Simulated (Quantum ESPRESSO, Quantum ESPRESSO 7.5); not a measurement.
# 1T-MgF2, 1 layer: vacuum convergence

Wanted: the cheapest sound input for 1T-MgF2, 1 layer, from a series that sets result against time.

Program: Quantum ESPRESSO 7.5. Level of theory: plane-wave DFT, PBE, SPMS norm-conserving pseudopotentials. Results are calculated unless marked as measured.

## (1) The structure

The cell holds 3 atoms: 2 F and 1 Mg. Its edges and angles: a = 3.100 Å, b = 3.100 Å, c = 25.789 Å, α = 90.0°, β = 90.0°, γ = 120.0°. It derives from MgF2. Vacuum lies along c.

This sheet is a model structure: its symmetry is held, and its stability is not tested here.

## (2) Self-consistent run: 24 Å of vacuum

The first run is the reference of the series.

c0.in

```
&control
  prefix = 'c0'
  outdir = './out'
  pseudo_dir = './pseudo'
  calculation = 'scf'
  tprnfor = .true.
/
&system
  ibrav = 0
  nat = 3
  ntyp = 2
  ecutwfc = 60
  ecutrho = 240
  occupations = 'smearing'
  smearing = 'fd'
  degauss = 0.004
/
&electrons
  conv_thr = 1e-07
  mixing_beta = 0.4
  electron_maxstep = 120
  mixing_mode = 'local-TF'
/
ATOMIC_SPECIES
  F   18.9984  09_F_7_1.5_1.5_pbe_n_v1.0.upf
  Mg  24.3050  12_Mg_10_1.9_2.0_pbe_v1.0.upf
CELL_PARAMETERS angstrom
  3.10000000000000 0.00000000000000 0.00000000000000
  -1.55000000000000 2.68467875173176 0.00000000000000
  0.00000000000000 0.00000000000000 25.78885438199983
ATOMIC_POSITIONS crystal
  F   0.666666666667 0.333333333333 0.465317296466
  Mg  0.000000000000 0.000000000000 0.500000000000
  F   0.333333333333 0.666666666667 0.534682703534
K_POINTS automatic
  12 12 1 0 0 0
```

The run is started by

```bash
$ OMP_NUM_THREADS=1 mpirun -n 4 pw.x -nk 4 -in c0.in > c0.out
```

The program printed:

```text
Program PWSCF v.7.5 starts
[citation notice left out]

     Parallel version (MPI & OpenMP), running on       4 processor cores
     Number of MPI processes:                 4
     Threads/MPI process:                     1

     MPI processes distributed on     1 nodes
[...]
Current dimensions of program PWSCF are:
     Max number of different atomic species (ntypx) = 10
     Max number of k-points (npk) =  40000
     Max angular momentum in pseudopotentials (lmaxx) =  4
     Message from routine setup:
     using ibrav=0 with symmetry is DISCOURAGED, use correct ibrav instead

     K-points division:     npool     =       4
     Subspace diagonalization in iterative solution of the eigenvalue problem:
     a serial algorithm will be used

     G-vector sticks info
     --------------------
     sticks:   dense  smooth     PW     G-vecs:    dense   smooth      PW
     Sum         571     571    163                90943    90943   14729

     Using Slab Decomposition

     bravais-lattice index     =            0
     lattice parameter (alat)  =       5.8582  a.u.
     unit-cell volume          =    1448.3805 (a.u.)^3
     number of atoms/cell      =            3
     number of atomic types    =            2
     number of electrons       =        24.00
     number of Kohn-Sham states=           16
     kinetic-energy cutoff     =      60.0000  Ry
     charge density cutoff     =     240.0000  Ry
     scf convergence threshold =      1.0E-07
     mixing beta               =       0.4000
     number of iterations used =            8  local-TF  mixing
     Exchange-correlation= PBE
                           (   1   4   3   4   0   0   0)

     celldm(1)=   5.858151  celldm(2)=   0.000000  celldm(3)=   0.000000
     celldm(4)=   0.000000  celldm(5)=   0.000000  celldm(6)=   0.000000

     crystal axes: (cart. coord. in units of alat)
               a(1) = (   1.000000   0.000000   0.000000 )
               a(2) = (  -0.500000   0.866025   0.000000 )
               a(3) = (   0.000000   0.000000   8.318985 )

     reciprocal axes: (cart. coord. in units 2 pi/alat)
               b(1) = (  1.000000  0.577350 -0.000000 )
               b(2) = (  0.000000  1.154701  0.000000 )
               b(3) = (  0.000000 -0.000000  0.120207 )

     PseudoPot. # 1 for F  read from file:
     ./pseudo/09_F_7_1.5_1.5_pbe_n_v1.0.upf
     Pseudo is Norm-conserving + core correction, Zval =  7.0
     Generated using ONCVPSP code by D. R. Hamann
     Using radial grid of  834 points,  5 beta functions with:
                l(1) =   0
                l(2) =   0
                l(3) =   1
                l(4) =   1
                l(5) =   2

     PseudoPot. # 2 for Mg read from file:
     ./pseudo/12_Mg_10_1.9_2.0_pbe_v1.0.upf
     Pseudo is Norm-conserving, Zval = 10.0
     Generated using ONCVPSP code by D. R. Hamann
     Using radial grid of 1512 points,  4 beta functions with:
                l(1) =   0
                l(2) =   0
                l(3) =   1
                l(4) =   1

     atomic species   valence    mass     pseudopotential
     F                 7.00    18.99840     F ( 1.00)
     Mg               10.00    24.30500     Mg( 1.00)

     12 Sym. Ops., with inversion, found

   Cartesian axes

     site n.     atom                  positions (alat units)
         1        F      tau(   1) = (   0.5000000   0.2886751   3.8709677  )
         2        Mg     tau(   2) = (   0.0000000   0.0000000   4.1594926  )
         3        F      tau(   3) = (  -0.0000000   0.5773503   4.4480175  )

     number of k points=    19  Fermi-Dirac smearing, width (Ry)=  0.0040
                       cart. coord. in units 2pi/alat
        k(    1) = (   0.0000000   0.0000000   0.0000000), wk =   0.0138889
        k(    2) = (   0.0000000   0.0962250   0.0000000), wk =   0.0833333
        k(    3) = (   0.0000000   0.1924501   0.0000000), wk =   0.0833333
        k(    4) = (   0.0000000   0.2886751   0.0000000), wk =   0.0833333
        k(    5) = (   0.0000000   0.3849002   0.0000000), wk =   0.0833333
        k(    6) = (   0.0000000   0.4811252   0.0000000), wk =   0.0833333
        k(    7) = (   0.0000000  -0.5773503   0.0000000), wk =   0.0416667
        k(    8) = (   0.0833333   0.1443376   0.0000000), wk =   0.0833333
        k(    9) = (   0.0833333   0.2405626   0.0000000), wk =   0.1666667
        k(   10) = (   0.0833333   0.3367877   0.0000000), wk =   0.1666667
[...]
k(   19) = (   0.3333333   0.5773503   0.0000000), wk =   0.0277778

     Dense  grid:    90943 G-vectors     FFT dimensions: (  30,  30, 243)

     Estimated max dynamical RAM per process >     119.07 MB

     Estimated total dynamical RAM >     409.66 MB

     Check: negative core charge=   -0.000003

     Initial potential from superposition of free atoms

     starting charge      23.9992, renormalised to      24.0000

     negative rho (up, down):  4.771E-05 0.000E+00
     Starting wfcs are   13 randomized atomic wfcs +    3 random wfcs

     total cpu time spent up to now is        0.8 secs

     per-process dynamical memory:    68.9 Mb

     Self-consistent Calculation

     iteration #  1     ecut=    60.00 Ry     beta= 0.40
     Davidson diagonalization with overlap
     ethr =  1.00E-02,  avg # of iterations =  8.1

     negative rho (up, down):  1.357E-08 0.000E+00

     total cpu time spent up to now is        3.6 secs

     total energy              =    -210.96048897 Ry
     estimated scf accuracy    <       0.33045282 Ry

     iteration #  2     ecut=    60.00 Ry     beta= 0.40
[...]
total energy              =    -210.93322496 Ry
     estimated scf accuracy    <       0.10559723 Ry

     iteration #  3     ecut=    60.00 Ry     beta= 0.40
[...]
total energy              =    -210.94653374 Ry
     estimated scf accuracy    <       0.01075182 Ry

     iteration #  4     ecut=    60.00 Ry     beta= 0.40
[...]
total energy              =    -210.94655244 Ry
     estimated scf accuracy    <       0.00177677 Ry

     iteration #  5     ecut=    60.00 Ry     beta= 0.40
[...]
total energy              =    -210.94642400 Ry
     estimated scf accuracy    <       0.00110183 Ry

     iteration #  6     ecut=    60.00 Ry     beta= 0.40
[...]
negative rho (up, down):  1.696E-05 0.000E+00

[...]
total energy              =    -210.94635968 Ry
     estimated scf accuracy    <       0.00066341 Ry

     iteration #  7     ecut=    60.00 Ry     beta= 0.40
[...]
negative rho (up, down):  6.137E-03 0.000E+00

[...]
total energy              =    -210.94632655 Ry
     estimated scf accuracy    <       0.00053246 Ry

     iteration #  8     ecut=    60.00 Ry     beta= 0.40
[...]
negative rho (up, down):  1.499E-03 0.000E+00

[...]
total energy              =    -210.94626348 Ry
     estimated scf accuracy    <       0.00022953 Ry

     iteration #  9     ecut=    60.00 Ry     beta= 0.40
[...]
negative rho (up, down):  3.451E-03 0.000E+00

[...]
total energy              =    -210.94617060 Ry
     estimated scf accuracy    <       0.00038122 Ry

     iteration # 10     ecut=    60.00 Ry     beta= 0.40
[...]
negative rho (up, down):  1.366E-03 0.000E+00

[...]
total energy              =    -210.94621108 Ry
     estimated scf accuracy    <       0.00005876 Ry

     iteration # 11     ecut=    60.00 Ry     beta= 0.40
[...]
negative rho (up, down):  9.834E-04 0.000E+00

[...]
total energy              =    -210.94621200 Ry
     estimated scf accuracy    <       0.00002268 Ry

     iteration # 12     ecut=    60.00 Ry     beta= 0.40
[...]
negative rho (up, down):  1.016E-04 0.000E+00

[...]
total energy              =    -210.94621870 Ry
     estimated scf accuracy    <       0.00001414 Ry

     iteration # 13     ecut=    60.00 Ry     beta= 0.40
[...]
negative rho (up, down):  7.758E-05 0.000E+00

[...]
total energy              =    -210.94622185 Ry
     estimated scf accuracy    <       0.00000043 Ry

     iteration # 14     ecut=    60.00 Ry     beta= 0.40
[...]
End of self-consistent calculation

          k = 0.0000 0.0000 0.0000 ( 11395 PWs)   bands (ev):

   -78.5497 -45.3506 -45.2779 -45.2779 -28.0336 -27.0578  -9.7414  -8.9916
    -8.9916  -8.2406  -8.2406  -8.0714  -0.2533   0.9864   1.3144   1.7328

          k = 0.0000 0.0962 0.0000 ( 11379 PWs)   bands (ev):

   -78.5495 -45.3499 -45.2817 -45.2787 -28.0016 -27.0616  -9.7399  -9.1568
    -9.0179  -8.3369  -8.2499  -7.9832  -0.0280   1.1231   1.4608   1.8761

          k = 0.0000 0.1925 0.0000 ( 11389 PWs)   bands (ev):

   -78.5488 -45.3479 -45.2920 -45.2807 -27.9115 -27.0742  -9.7794  -9.4988
    -9.0868  -8.5313  -8.2795  -7.8505   0.5882   1.5315   1.8997   2.3052

          k = 0.0000 0.2887 0.0000 ( 11361 PWs)   bands (ev):

   -78.5479 -45.3452 -45.3060 -45.2834 -27.7799 -27.0984 -10.0208  -9.7761
    -9.1748  -8.6252  -8.3224  -7.7920   1.4786   2.2063   2.6291   3.0169

          k = 0.0000 0.3849 0.0000 ( 11360 PWs)   bands (ev):

   -78.5469 -45.3426 -45.3197 -45.2861 -27.6313 -27.1379 -10.3893  -9.9552
    -9.2591  -8.5506  -8.3673  -7.8305   2.5545   3.1336   3.6451   4.0075

          k = 0.0000 0.4811 0.0000 ( 11388 PWs)   bands (ev):

   -78.5462 -45.3412 -45.3293 -45.2881 -27.4959 -27.1923 -10.6644 -10.0833
    -9.3185  -8.4015  -8.3857  -7.9470   3.7615   4.2700   4.9422   5.2672

[...]
the Fermi energy is    -3.5744 ev

!    total energy              =    -210.94622190 Ry
     estimated scf accuracy    <       0.00000004 Ry
     smearing contrib. (-TS)   =       0.00000000 Ry
     internal energy E=F+TS    =    -210.94622190 Ry

     The total energy is F=E-TS. E is the sum of the following terms:
     one-electron contribution =   -1683.70331645 Ry
     hartree contribution      =     840.10356924 Ry
     xc contribution           =     -36.92883803 Ry
     ewald contribution        =     669.58236334 Ry

     convergence has been achieved in  14 iterations

     Forces acting on atoms (cartesian axes, Ry/au):

     atom    1 type  1   force =    -0.00000000   -0.00000000   -0.01973013
     atom    2 type  2   force =     0.00000000    0.00000000    0.00000000
     atom    3 type  1   force =     0.00000000   -0.00000000    0.01973013

     Total force =     0.027903     Total SCF correction =     0.000331

[...]
=------------------------------------------------------------------------------=
   JOB DONE.
=------------------------------------------------------------------------------=
```

Wall time 36 s (4 MPI ranks of Arm Neoverse V1, shared host); peak memory 0.47 GiB; 2.4 min of CPU time.

This step gave:

- free energy: -2870.0696 eV
- Fermi energy: -3.574 eV
- valence top, on the run's zero: -7.776 eV
- conduction bottom, on the run's zero: -0.2533 eV
- gap by band count: 7.523 eV

The program's own clock; routines nest. Time by routine:

```
   routine  wall time (s)  calls
     PWSCF          35.04      1
 electrons          33.95      1
   c_bands          20.25     14
   cegterg          18.16     70
     h_psi          16.12    447
      fftw          16.09   7646
  vloc_psi          14.74    447
   mix_rho           9.12     14
      ffts              6   1465
  sum_band           3.15     14
  v_of_rho            1.3     15
  init_run           0.79      1
    calbec           0.69    467
add_vuspsi           0.68    447
```

The run needed 14 iterations to bring the estimated error under 1e-07 Ry; the largest force on any atom, held or free, is 0.51 eV/Å.

## (3) Potential by pp.x

plot_num = 11 writes the bare and Hartree potential. It leaves out exchange and correlation, which fade slowly, so it flattens close to the surface.

c0.pot.in

```
&inputpp
  prefix = 'c0'
  outdir = './out'
  filplot = 'c0.pot.dat'
  plot_num = 11
/
```

The run is started by

```bash
$ OMP_NUM_THREADS=1 mpirun -n 4 pp.x -in c0.pot.in > c0.pot.out
```

The program printed:

```text
[banner, memory and clock lines left out]
Program POST-PROC v.7.5 starts

          URL

     ./out/c0.save/

     IMPORTANT: XC functional enforced from input :
     Exchange-correlation= PBE
                           (   1   4   3   4   0   0   0)
     Any further DFT definition will be discarded
     Please, verify this is what you really want

     Check: negative core charge=   -0.000003

     Calling punch_plot, plot_num =  11
     Writing data to file  c0.pot.dat
     Message from routine chdens:
     namelist plot not found or invalid, exiting
```

Run time: 0.78 s. Hardware: 4 MPI ranks; peak memory 0.09 GiB; 2.8 s of CPU time.

Read from the output:

* potential in the middle of the vacuum, over the valence top: 9.594 eV

Electrostatic potential energy of an electron; zero at the highest filled level of the SCF mesh. Potential energy, planar mean against z:

```
z (Å)  potential energy, planar mean (eV)
    0                                9.59
    1                                9.59
    2                                9.59
    3                                9.59
    4                                9.59
    5                                9.59
    6                                9.59
    7                                9.59
    8                                9.59
    9                                9.59
   10                                9.58
   11                                9.10
   12                               -7.70
   13                               -11.4
   14                               -1.58
   15                                9.37
   16                                9.59
   17                                9.59
   18                                9.59
   19                                9.59
   20                                9.59
   21                                9.59
   22                                9.59
   23                                9.59
   24                                9.59
   25                                9.59
```

Inside the slab this potential holds the local part of the pseudopotentials, which can be repulsive at the nuclei; only its value in the vacuum has a meaning of its own.

## (4) SCF with pw.x: 18 Å of vacuum

c2.in is the input of step 2 with these lines changed:

```diff
@@ -1,3 +1,3 @@
 &control
-  prefix = 'c0'
+  prefix = 'c2'
   outdir = './out'
@@ -29,7 +29,7 @@
   -1.55000000000000 2.68467875173176 0.00000000000000
-  0.00000000000000 0.00000000000000 25.78885438199983
+  0.00000000000000 0.00000000000000 19.78885438199983
 ATOMIC_POSITIONS crystal
-  F   0.666666666667 0.333333333333 0.465317296466
+  F   0.666666666667 0.333333333333 0.454801466839
   Mg  0.000000000000 0.000000000000 0.500000000000
-  F   0.333333333333 0.666666666667 0.534682703534
+  F   0.333333333333 0.666666666667 0.545198533161
 K_POINTS automatic
```

The run is started by

```bash
$ OMP_NUM_THREADS=1 mpirun -n 4 pw.x -nk 4 -in c2.in > c2.out
```

The program printed:

```text
[banner, memory and clock lines left out]
Program PWSCF v.7.5 starts
[...]
Message from routine setup:
[...]
number of electrons       =        24.00
     number of Kohn-Sham states=           16
     kinetic-energy cutoff     =      60.0000  Ry
     charge density cutoff     =     240.0000  Ry
[...]
number of k points=    19  Fermi-Dirac smearing, width (Ry)=  0.0040
[...]
Dense  grid:    69791 G-vectors     FFT dimensions: (  30,  30, 192)
[...]
negative rho (up, down):  3.584E-05 0.000E+00
     Starting wfcs are   13 randomized atomic wfcs +    3 random wfcs
[...]
estimated scf accuracy    <       0.33045126 Ry
[...]
estimated scf accuracy    <       0.10569187 Ry
[...]
estimated scf accuracy    <       0.01088459 Ry
[...]
estimated scf accuracy    <       0.00174285 Ry
[...]
estimated scf accuracy    <       0.00106629 Ry
[...]
negative rho (up, down):  1.388E-05 0.000E+00
[...]
estimated scf accuracy    <       0.00058885 Ry
[...]
negative rho (up, down):  6.024E-03 0.000E+00
[...]
estimated scf accuracy    <       0.00043903 Ry
[...]
negative rho (up, down):  3.968E-04 0.000E+00
[...]
estimated scf accuracy    <       0.00011572 Ry
[...]
negative rho (up, down):  1.307E-03 0.000E+00
[...]
estimated scf accuracy    <       0.00017538 Ry
[...]
negative rho (up, down):  6.951E-05 0.000E+00
[...]
estimated scf accuracy    <       0.00001066 Ry
[...]
negative rho (up, down):  3.363E-05 0.000E+00
[...]
estimated scf accuracy    <       0.00000184 Ry
[...]
negative rho (up, down):  4.185E-05 0.000E+00
[...]
estimated scf accuracy    <       0.00000444 Ry
[...]
negative rho (up, down):  3.362E-05 0.000E+00
[...]
estimated scf accuracy    <       0.00000010 Ry
[...]
the Fermi energy is    -3.0115 ev
!    total energy              =    -210.94617520 Ry
     estimated scf accuracy    <       0.00000001 Ry
     smearing contrib. (-TS)   =       0.00000000 Ry
     internal energy E=F+TS    =    -210.94617520 Ry
[...]
one-electron contribution =   -1229.49091590 Ry
     hartree contribution      =     613.48358004 Ry
     xc contribution           =     -36.92893512 Ry
     ewald contribution        =     441.99009578 Ry
     convergence has been achieved in  14 iterations
[...]
Total force =     0.027934     Total SCF correction =     0.000374
[...]
```

Elapsed: 24 s, on 4 MPI ranks; peak memory 0.4 GiB.

Numbers from this step:

- free energy: -2870.0689 eV
- Fermi energy: -3.011 eV
- valence top, on the run's zero: -7.225 eV
- conduction bottom, on the run's zero: 0.2975 eV

The program's own clock; routines nest. Time by routine:

```
   routine  wall time (s)  calls
     PWSCF          23.01      1
 electrons          22.16      1
   c_bands          13.24     14
   cegterg          11.81     70
     h_psi          10.36    388
      fftw          10.04   7274
  vloc_psi           9.36    388
   mix_rho           5.89     14
      ffts           3.53   1453
  sum_band              2     14
  v_of_rho           0.95     15
  init_run           0.62      1
    calbec            0.5    408
add_vuspsi           0.49    388
```

## (5) Electrostatic potential

c2.pot.in

```
&inputpp
  prefix = 'c2'
  outdir = './out'
  filplot = 'c2.pot.dat'
  plot_num = 11
/
```

The run is started by

```bash
$ OMP_NUM_THREADS=1 mpirun -n 4 pp.x -in c2.pot.in > c2.pot.out
```

Run time: 0.74 s. Hardware: 4 MPI ranks; peak memory 0.1 GiB; 2.7 s of CPU time.

Read from the output:

* potential in the middle of the vacuum, over the valence top: 9.593 eV

Counted from each run's own zero (the valence top), the vacuum level differs from the first run's by -0 meV.

(Continued in part 2 of 2.)

[Logs are printed without paths, hosts, clocks, repeated set-up lines and the standing remarks that a program may print on its own settings, such as how far it seeks lower states.]

[Hosts, paths, dates, database ids (printed as entryN), source tags and the programs' standing remarks are cut or masked in the printed files.]

[Maps of the electrostatic potential energy from the unnamed code leave out the sawtooth potential of an applied field or a dipole correction, so their vacuum need not be flat; planar profiles and work functions include it.]
